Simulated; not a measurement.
# Na chain started as a zigzag: one chain at several levels of theory, part 2 of 4

Wanted: the relaxed geometry and the open channels of the Na chain started as a zigzag, by several methods.

DFT PBE, plane waves, PAW; relaxation of a chain's period (the session's first sound run).

So far. Step 2 (The relaxed wire, level PBE, cutoff 420 eV): The cell's length comes to 4.509 Å with no moment. That is -19 % against the start, more than a small adjustment.

## 3. The wire at its relaxed period, level PBE, cutoff 420 eV

This step: DFT PBE, plane waves, PAW; channels and complex bands of a perfect chain.

At the relaxed period the Bloch states of the perfect chain are found at each energy: those that move forward count the open channels, and those that decay describe how a disturbance dies away inside the wire itself. An energy step of 0.035 eV is under the 0.039 eV that the program asks for its thermal average at 300 K.

Input file input.yaml:

```yaml
crystal:
  lattice:
    - [9.0, 0.0, 0.0]
    - [0.0, 7.5, 0.0]
    - [0.0, 0.0, 4.5085091431]
  atoms:
    - { symbol: Na, position: [0.358966218, 0.5, 0.0] }
    - { symbol: Na, position: [0.641033782, 0.5, 0.5] }
kpoints:
  mp_grid: { grid: [1, 1, 18] }
  band_path: { path: ["Γ", Z], npoints: 60 }
scf:
  occupations: { method: fermi_dirac, width: 0.05 }
hamiltonian:
  xc: pbe
output:
  transmission:
    e_range: [-2, 2]
    de: 0.035
    kmesh: [1, 1]
    reduced_basis: true
    leads: [[0, 0]]
  dos: { projected: true, e_range: [-6, 4] }
  write_potential: true
  write_density: true
  volumetric_format: npy
  elf: true
```

On the command line:

```bash
> dft run input.yaml --threads 4 --pin off --max-ram 8192MiB --backend cpu --events-out ev --progress --plain --runs-dir out
```

Numbers of over 12 decimals in the logs are rounded to 6 here.

What it wrote:

```text
[...]
Crystal: 2 atoms, lattice volume = 304.324 Å³
Basis set: ecut = 420 eV, 5957 PW (Γ)
Bands: 13, of which v1, the nominal top of the filled ones, is band 9 counted from 1 (8 counted from 0)
Symmetry: 8 space group operations
[...]
k-points: 10 of 18
[...]
SCF iter   1: F=—  HF=-2971.978273 eV  |F-HF|=—  |Δ(HF+E_count)|=         —  Δρ=5.38e-4  dr2=9.29e-3  ethr=1.77e-3  ⟨swp⟩=5.3  Hψ=682  notcnv=0
[...]
SCF iter   6: F=-2971.982976 eV  HF=-2971.982976 eV  |F-HF|=5.56e-8  |Δ(HF+E_count)|=   4.22e-6  Δρ=2.61e-6  dr2=3.78e-8  ethr=5.56e-10  ⟨swp⟩=5.6  Hψ=481  notcnv=0
SCF 1 converged in 6 iterations: F = -2971.982976 eV  dr2 = 3.78e-8
[...]
NSCF: frozen V_eff on 61 k-points
transmission: 6 of 36 steps passed
transmission: 12 of 36 steps passed
[...]
transmission: 36 of 36 steps passed
WARN: The input density's exchange-correlation potential varies sharply where the density is thin. Do not read a vacuum level from v_tot or v_xc, or from such a field of the output density. On a cell that repeats whose density bears no net charge and no dipole along the vacuum's axis use v_es (v_loc + v_h of the components); under efield.dipole_correction with no amplitude use v_es + v_field, which holds any external [...]
SCF converged after 6 iterations
Free energy (F): -2971.982976 eV
[...]
Internal energy: -2971.974044 eV  (E = F + TS)
E sigma→0 (E₀):  -2971.978510 eV
Entropy (-TS):   -0.008933 eV (-4.466 meV/atom)
Fermi energy:    -1.104623 eV
[...]
--- Band table (eV; the first three rows and the last of 10) ---
  k-point 0: bands = [... 5 lower, -27.0266, -27.0263, -27.0091, -2.9642, -0.8916, -0.2494, 0.1590, 1.0915]
  k-point 1: bands = [... 5 lower, -27.0287, -27.0243, -27.0092, -2.9409, -0.8687, -0.2273, 0.1810, 1.1143]
  k-point 2: bands = [... 5 lower, -27.0310, -27.0223, -27.0094, -2.8709, -0.8001, -0.1609, 0.2468, 1.1825]
  k-point 9: bands = [... 5 lower, -27.0396, -27.0134, -27.0134, -1.1010, -1.1010, 0.8918, 0.8918, 1.6352]
--- Transmission ---
  basis      : 595 plane waves across, 6 finite elements along
  points     : 1, standing for a mesh of 1 x 1
  filling    : by the input's occupations and mesh, since the crystals that have channels conduct as metals do. If one of these is a semiconductor, that mesh has misplaced its level
  energies   : 115 from -2.000000 to 1.990000 eV about the Fermi level, 0.035000 eV apart; the leads are filled to 0.000000 eV, and channels, transmission and decay are at -0.005000 eV
  crystal 0  : Na2, at the sites [0, 0], period 4.5085 Å: whole cells are its period
    offset         : up to 0.0000 Å between an atom of the period and one for which it stands
    filled         : 3.8 meV under the level at which it is neutral
    channels       : 1.000000e0 a spin
    conductance    : 1.1482e14 S/m² at 300 K; may be off by some 0.0 % by where its bands' edges are placed, 0.0 % from the distance to neutral
```

It took 16 s on 4 threads of Arm Neoverse V2, shared host; peak memory 0.54 GiB.

In the SCF lines HF is the Harris–Foulkes energy and dr2 the Hartree energy of the density residual, in eV; the loop may stop once dr2 is under the threshold and the program's other checks hold. Hψ counts applications of the Hamiltonian.

Numbers from this step:

| Item | Value |
| --- | --- |
| energy at zero smearing | -2971.9785 eV |
| channels at the energy nearest the Fermi level, one spin | 1 |
| conductance of the lead as this run defines it | 1.000 G₀ |
| band gap | 0 eV |

Table of open channels of the lead, one spin by energy, zero at the Fermi level:

| energy (eV) | open channels of the lead, one spin |
| --- | --- |
| -2.00 | 0 |
| -1.90 | 0 |
| -1.79 | 1 |
| -1.69 | 1 |
| -1.58 | 1 |
| -1.48 | 1 |
| -1.37 | 1 |
| -1.23 | 1 |
| -1.12 | 1 |
| -1.02 | 1 |
| -0.92 | 1 |
| -0.81 | 1 |
| -0.70 | 1 |
| -0.60 | 1 |
| -0.49 | 1 |
| -0.39 | 1 |
| -0.28 | 1 |
| -0.18 | 1 |
| -0.07 | 1 |
| -0.01 | 1 |
| 0.07 | 1 |
| 0.17 | 1 |
| 0.28 | 2 |
| 0.38 | 2 |
| 0.48 | 2 |
| 0.59 | 2 |
| 0.69 | 2 |
| 0.80 | 2 |
| 0.91 | 3 |
| 1.01 | 3 |
| 1.11 | 3 |
| 1.22 | 3 |
| 1.36 | 4 |
| 1.47 | 4 |
| 1.57 | 4 |
| 1.68 | 4 |
| 1.78 | 4 |
| 1.89 | 4 |
| 1.99 | 4 |

The slowest values at each energy, most degenerate partners merged, listed up to 1.5 1/Å. The Im kz of the slowest decaying states by energy, zero at the Fermi level:

| energy (eV) | decay 1 (Å⁻¹) | decay 2 (Å⁻¹) | decay 3 (Å⁻¹) | decay 4 (Å⁻¹) |
| --- | --- | --- | --- | --- |
| -2.000 | 0.190 | 0.754 | 0.876 | 0.945 |
| -1.790 | 0.718 | 0.843 | 0.914 | 1.02 |
| -1.615 | 0.686 | 0.815 | 0.887 | 0.994 |
| -1.405 | 0.646 | 0.780 | 0.854 | 0.966 |
| -1.195 | 0.604 | 0.743 | 0.820 | 0.938 |
| -0.985 | 0.557 | 0.704 | 0.784 | 0.909 |
| -0.810 | 0.515 | 0.670 | 0.753 | 0.884 |
| -0.600 | 0.460 | 0.626 | 0.714 | 0.853 |
| -0.390 | 0.396 | 0.579 | 0.672 | 0.820 |
| -0.215 | 0.334 | 0.537 | 0.636 | 0.792 |
| -0.005 | 0.239 | 0.482 | 0.589 | 0.757 |
| 0.205 | 0.0457 | 0.419 | 0.538 | 0.720 |
| 0.415 | 0.345 | 0.481 | 0.681 | 0.874 |
| 0.590 | 0.268 | 0.429 | 0.647 | 0.847 |
| 0.800 | 0.122 | 0.356 | 0.604 | 0.812 |
| 1.010 | 0.263 | 0.557 | 0.776 | 0.868 |
| 1.185 | 0.00675 | 0.147 | 0.514 | 0.745 |
| 1.395 | 0.458 | 0.705 | 0.807 | 0.835 |
| 1.605 | 0.394 | 0.663 | 0.772 | 0.802 |
| 1.815 | 0.316 | 0.619 | 0.735 | 0.767 |

The electronic bands at the labelled points (eV, zero at the Fermi level):

| point | band 9 | band 10 | band 11 | band 12 | band 13 |
| --- | --- | --- | --- | --- | --- |
| Γ | -1.86 | 0.21 | 0.86 | 1.26 | 2.20 |
| halfway | -1.39 | 0.67 | 1.30 | 1.71 | 2.26 |
| Z | 0.00 | 0.00 | 2.00 | 2.00 | 2.74 |

The electronic bands as a text plot (rows in eV, shown from -1.9 to 1.9 only):

```
    1.8 |                            ******     ***         ***
    1.6 |                       *****      *****         ***
    1.5 |               ********        **** **       ***
    1.3 |***************            ****       **  ***
    1.2 |                    *******            ***
    1.0 |            ********               ****  **
    0.9 |************                   ****        **
    0.7 |                           ****              **
    0.5 |                     ******                    **
    0.4 |              *******                            ***
    0.2 |**************                                      **
    0.1 |                                                      **
   -0.1 |                                                      **
   -0.2 |                                                   ***
   -0.4 |                                                ***
   -0.5 |                                             ***
   -0.7 |                                          ***
   -0.8 |                                        **
   -1.0 |                                    ****
   -1.2 |                                ****
   -1.3 |                            ****
   -1.5 |                       *****
   -1.6 |                *******
   -1.8 |****************
         Γ                                                      Z
```

ELF in the ca plane at fractional y = 0.500, with atoms of Na within 0.2 Å of it. It is the smooth field of the valence electrons, not physical close to the nuclei.

Ten even steps from '_' (0.03) to '@' (0.91), each cell a mean:
```
::::::::::::::::::::::::::::
::::::----------------::::::
------========--========----
====++==--::....::--========
****++--..__________::==****
####++..______________::**##
%%##==____::==++==..__..++%%
@@%%--__..++++==**==____++@@
@@%%==__..**==::++==____**@@
@@@@**____==**++**::__::%%@@
%%%%%%--____::--..__..**%%%%
::--++**==..______::++**==::
..____--**##**++**##++..____
++==..__--%%@@@@@@##::__::++
==++==__..##@@@@@@==__..++++
--++++____++@@@@%%--__..**==
**++::____++%%@@%%--____==**
::..____::**%%%%##==______::
______..--********++::______
__....--==++++++++++==::..__
------======----========----
======------::::::------====
------::::::::::::::::::----
::::::::::::::::::::::::::::
```
Columns run along c (4.5 Å), rows up along a (9.0 Å). Atoms in or near the plane, at fractional coordinates: Na at (0.00, 0.36), Na at (0.50, 0.64).

Valence density in the ca plane at fractional y = 0.500, with atoms of Na within 0.2 Å of it. It is the smooth field of the valence electrons, not physical close to the nuclei.

Values in e/Å³, 24 rows by 14 columns, each cell a mean:
```
 0  0  0  0  0  0  0  0  0  0  0  0  0  0
 0  0  0  0  0  0  0  0  0  0  0  0  0  0
 0  0  0  0  0  0  0  0  0  0  0  0  0  0
 0  0  0  0  0  0  0  0  0  0  0  0  0  0
 0  0  0  0  0  0  0  0  0  0  0  0  0  0
 0  0  0  0  0  0  0  0  0  0  0  0  0  0
 0  0  0  0  0  0  1  1  1  0  0  0  0  0
 0  0  0  0  0  2  8 11  5  1  0  0  0  0
 0  0  0  0  0  3 14 18  9  1  0  0  0  0
 0  0  0  0  0  1  5  7  3  0  0  0  0  0
 0  0  0  0  0  0  0  1  0  0  0  0  0  0
 0  0  0  0  0  0  0  0  0  0  0  0  0  0
 0  0  0  0  0  0  0  0  0  0  0  0  0  0
 3  1  0  0  0  0  0  0  0  0  0  0  0  2
14  7  1  0  0  0  0  0  0  0  0  0  2 10
17  8  1  0  0  0  0  0  0  0  0  0  3 12
 4  2  0  0  0  0  0  0  0  0  0  0  1  3
 0  0  0  0  0  0  0  0  0  0  0  0  0  0
 0  0  0  0  0  0  0  0  0  0  0  0  0  0
 0  0  0  0  0  0  0  0  0  0  0  0  0  0
 0  0  0  0  0  0  0  0  0  0  0  0  0  0
 0  0  0  0  0  0  0  0  0  0  0  0  0  0
 0  0  0  0  0  0  0  0  0  0  0  0  0  0
 0  0  0  0  0  0  0  0  0  0  0  0  0  0
```
Columns run along c (4.5 Å), rows up along a (9.0 Å). Atoms in or near the plane, at fractional coordinates: Na at (0.00, 0.36), Na at (0.50, 0.64).

Electrostatic potential energy in the ca plane at fractional y = 0.500, with atoms of Na within 0.2 Å of it. With pseudopotentials it is smooth inside the atoms' cores, unlike the true potential.

Values in eV, 24 rows by 14 columns, each cell a mean:
```
  1   1   1   1   1   1   1   1   1   1   1   1   1   1
  1   1   1   1   1   1   1   1   1   1   1   1   1   1
  1   1   1   1   0   0   0   0   0   0   1   1   1   1
  1   1   1   0   0   0  -1  -1   0   0   0   0   1   1
  1   1   0   0  -1  -1  -2  -2  -2  -1  -1   0   1   1
  1   1   0  -1  -2  -4  -5  -5  -4  -3  -2   0   0   1
  1   0   0  -2  -4  -8 -16 -19 -13  -6  -3  -1   0   1
  1   0   0  -3  -7 -21 -47 -52 -38 -13  -5  -1   0   1
  1   1   0  -3  -8 -30 -52 -53 -47 -18  -5  -2   0   1
  1   1   0  -2  -5 -16 -38 -43 -30 -10  -4  -1   0   1
  0   0   0  -1  -3  -6 -10 -12  -8  -4  -2  -1   0   0
 -1  -1  -1  -1  -1  -2  -3  -3  -2  -1  -1  -1  -1  -1
 -6  -5  -3  -1  -1   0   0   0   0   0  -1  -2  -3  -5
-26 -17  -7  -3  -1   0   1   1   0   0  -1  -4 -10 -22
-53 -43 -15  -4  -1   0   1   1   1   0  -2  -7 -25 -50
-53 -47 -17  -5  -2   0   1   1   1  -1  -3  -8 -29 -52
-38 -23  -9  -4  -1   0   1   1   0   0  -2  -5 -13 -30
 -9  -7  -4  -2  -1   0   1   1   1   0  -1  -3  -5  -8
 -3  -3  -2  -1   0   0   1   1   1   0   0  -1  -2  -3
 -1  -1  -1   0   0   1   1   1   1   0   0   0  -1  -1
  0   0   0   0   1   1   1   1   1   1   1   0   0   0
  0   0   1   1   1   1   1   1   1   1   1   1   1   0
  1   1   1   1   1   1   1   1   1   1   1   1   1   1
  1   1   1   1   1   1   1   1   1   1   1   1   1   1
```
Columns run along c (4.5 Å; values clipped at the 3rd and 97th percentile), rows up along a (9.0 Å). Atoms in or near the plane, at fractional coordinates: Na at (0.00, 0.36), Na at (0.50, 0.64).

By hand: the program gives 1.1482 × 10^14 S/m² over the cell's cross-section of 67.50 Å² = 6.750 × 10^-19 m², so one cell conducts 7.750 × 10^-5 S. Divided by G0 = 2e²/h = 7.748 × 10^-5 S this is 1.00 G0, a resistance of 12.9 kΩ.

At the computed energy nearest the Fermi level there are 1 channel a spin, and the thermal average gives 1.00 G₀.

## 4. Relaxation of atoms and period

This step: DFT LDA, plane waves, PAW; relaxation of a chain's period.

The relaxation is repeated under another functional. LDA has no gradient terms and tends to overbind, so it marks the short end of the likely bond lengths.

Input file input.yaml:

```yaml
crystal:
  lattice:
    - [9.0, 0.0, 0.0]
    - [0.0, 7.5, 0.0]
    - [0.0, 0.0, 5.5696334158]
  atoms:
    - { symbol: Na, position: [0.417738149, 0.5, 0.0], spin: 0.5 }
    - { symbol: Na, position: [0.582261851, 0.5, 0.5], spin: 0.5 }
magnetization:
  spin_polarized: true
kpoints:
  mp_grid: { grid: [1, 1, 15] }
scf:
  occupations: { method: fermi_dirac, width: 0.05 }
hamiltonian:
  xc: lda
relax:
  cell: { fix: [a, b, alpha, beta, gamma] }
  max_steps: 60
```

What it wrote:

```text
[...]
Crystal: 2 atoms, lattice volume = 375.950 Å³
Basis set: ecut = 420 eV, 7369 PW (Γ)
Bands: 14, of which v1, the nominal top of the filled ones, is band 9 counted from 1 (8 counted from 0)
Symmetry: 8 space group operations
[...]
k-points: 8 of 15
[...]
Starting moments: Σ|m| = 1 μB on 2 of 2 sites
[...]
0.000000       0.000000      -0.007755
  P = ⅓ Tr σ = -0.2888 GPa (-2.888 kbar)
--- Relaxed structure (7 steps of the walk, 7 accepted, 1 SCFs on fresh bases) ---
[...]
cell:  # Å, volume = 294.5761 Å³
    - [9.0, 0.0, 0.0]
    - [0.0, 7.5, 0.0]
    - [0.0, 0.0, 4.364090]
  atoms:
    - { symbol: Na, position: [0.363444, 0.500000, 0.0] }
    - { symbol: Na, position: [0.636556, 0.500000, 0.500000] }
[key lines of the parts left out:]
SCF converged after 5 iterations
Magnetization: -0.0000 μB (9.0000 up, 9.0000 down)
Free energy (F): -2932.226308 eV
Fermi energy:    -1.205553 eV
```

Wall time 7.9 s (4 threads); peak memory 0.49 GiB; 29 s of CPU time.

Step by step:

| step | energy less that of the first step (eV) | largest force component (eV/Å) | pressure (GPa) | volume (Å³) |
| --- | --- | --- | --- | --- |
| 1 | 0.0000 | 0.1375 | -0.14 | 375.95 |
| 2 | -0.0112 | 0.1213 | -0.17 | 373.60 |
| 3 | -0.0505 | 0.0212 | -0.28 | 361.61 |
| 4 | -0.0802 | 0.0068 | -0.31 | 342.81 |
| 5 | -0.1042 | 0.0107 | -0.32 | 324.83 |
| 6 | -0.1206 | 0.0036 | -0.31 | 306.80 |
| 7 | -0.1245 | 0.0021 | -0.29 | 294.58 |
| 8* | -0.1243 | 0.0021 | -0.29 | 294.58 |

Relaxation steps marked * repeat the geometry before them on a plane-wave basis chosen anew for their cell, so energy and pressure can jump there.

Forces are held to the 8 operations that the run works with; a distortion that breaks them can't arise in this run.

| cell as run | before | after | change |
| --- | --- | --- | --- |
| c (Å) | 5.570 | 4.364 | -21.6 % |

The atoms that moved most (Å, along periodic axes as changes of fractional coordinates times the final cell, across vacuum about the mean position):

| atom | dx | dy | dz | length |
| --- | --- | --- | --- | --- |
| Na1 | -0.489 | 0.000 | 0.000 | 0.489 |
| Na2 | 0.489 | 0.000 | 0.000 | 0.489 |

Final coordinates:

```xyz
2
Lattice="9.0000 0.0000 0.0000 0.0000 7.5000 0.0000 0.0000 0.0000 4.3641" Properties=species:S:1:pos:R:3
Na    3.2710    3.7500    0.0000
Na    5.7290    3.7500    2.1820
```

The cell's length comes to 4.364 Å, -3.2 % against the first run, with no moment. That is -22 % against the start, more than a small adjustment.

## 5. The wire at its relaxed period, level LDA, cutoff 420 eV

This step: DFT LDA, plane waves, PAW; channels and complex bands of a perfect chain.

The channels are counted again under LDA, at the period that it gave.

Input file input.yaml:

```yaml
crystal:
  lattice:
    - [9.0, 0.0, 0.0]
    - [0.0, 7.5, 0.0]
    - [0.0, 0.0, 4.364090072]
  atoms:
    - { symbol: Na, position: [0.363444052, 0.5, 0.0] }
    - { symbol: Na, position: [0.636555948, 0.5, 0.5] }
kpoints:
  mp_grid: { grid: [1, 1, 19] }
  band_path: { path: ["Γ", Z], npoints: 60 }
scf:
  occupations: { method: fermi_dirac, width: 0.05 }
hamiltonian:
  xc: lda
output:
  transmission:
    e_range: [-2, 2]
    de: 0.035
    kmesh: [1, 1]
    reduced_basis: true
    leads: [[0, 0]]
  dos: { projected: true, e_range: [-6, 4] }
```

What it wrote:

```text
[...]
Crystal: 2 atoms, lattice volume = 294.576 Å³
Basis set: ecut = 420 eV, 5797 PW (Γ)
Bands: 13, of which v1, the nominal top of the filled ones, is band 9 counted from 1 (8 counted from 0)
Symmetry: 8 space group operations
[...]
k-points: 10 of 19
[...]
k-point 9: bands = [... 5 lower, -27.1501, -27.1239, -27.1232, -1.3385, -0.9275, 0.7124, 1.0286, 1.5201]
--- Transmission ---
  basis      : 595 plane waves across, 6 finite elements along
  points     : 1, standing for a mesh of 1 x 1
[...]
crystal 0  : Na2, at the sites [0, 0], period 4.3641 Å: whole cells are its period
[...]
filled         : 47.5 meV under the level at which it is neutral
    channels       : 1.000000e0 a spin
[...]
[key lines of the parts left out:]
SCF converged after 7 iterations
Free energy (F): -2932.224482 eV
Fermi energy:    -1.188425 eV
```

Run time: 14 s. Hardware: 4 threads; peak memory 0.52 GiB; 49 s of CPU time.

Open channels of the lead, one spin against energy, zero at the Fermi level:

| energy (eV) | open channels of the lead, one spin |
| --- | --- |
| -2.00 | 0 |
| -1.90 | 1 |
| -1.79 | 1 |
| -1.69 | 1 |
| -1.58 | 1 |
| -1.48 | 1 |
| -1.37 | 1 |
| -1.23 | 1 |
| -1.12 | 1 |
| -1.02 | 1 |
| -0.92 | 1 |
| -0.81 | 1 |
| -0.70 | 1 |
| -0.60 | 1 |
| -0.49 | 1 |
| -0.39 | 1 |
| -0.28 | 1 |
| -0.18 | 1 |
| -0.07 | 1 |
| -0.01 | 1 |
| 0.07 | 1 |
| 0.17 | 1 |
| 0.28 | 2 |
| 0.38 | 2 |
| 0.48 | 2 |
| 0.59 | 2 |
| 0.69 | 2 |
| 0.80 | 2 |
| 0.91 | 3 |
| 1.01 | 3 |
| 1.11 | 3 |
| 1.22 | 1 |
| 1.36 | 4 |
| 1.47 | 4 |
| 1.57 | 4 |
| 1.68 | 4 |
| 1.78 | 4 |
| 1.89 | 4 |
| 1.99 | 4 |

At the computed energy nearest the Fermi level there are 1 channel a spin, and the thermal average gives 1.00 G₀.

(Part 2 of 4 ends here.)

[Logs are printed without paths, hosts, clocks, repeated set-up lines and the standing remarks that a program may print on its own settings, such as how far it seeks lower states.]

[Hosts, paths, dates, database ids (printed as entryN), source tags and the programs' standing remarks are cut or masked in the printed files.]
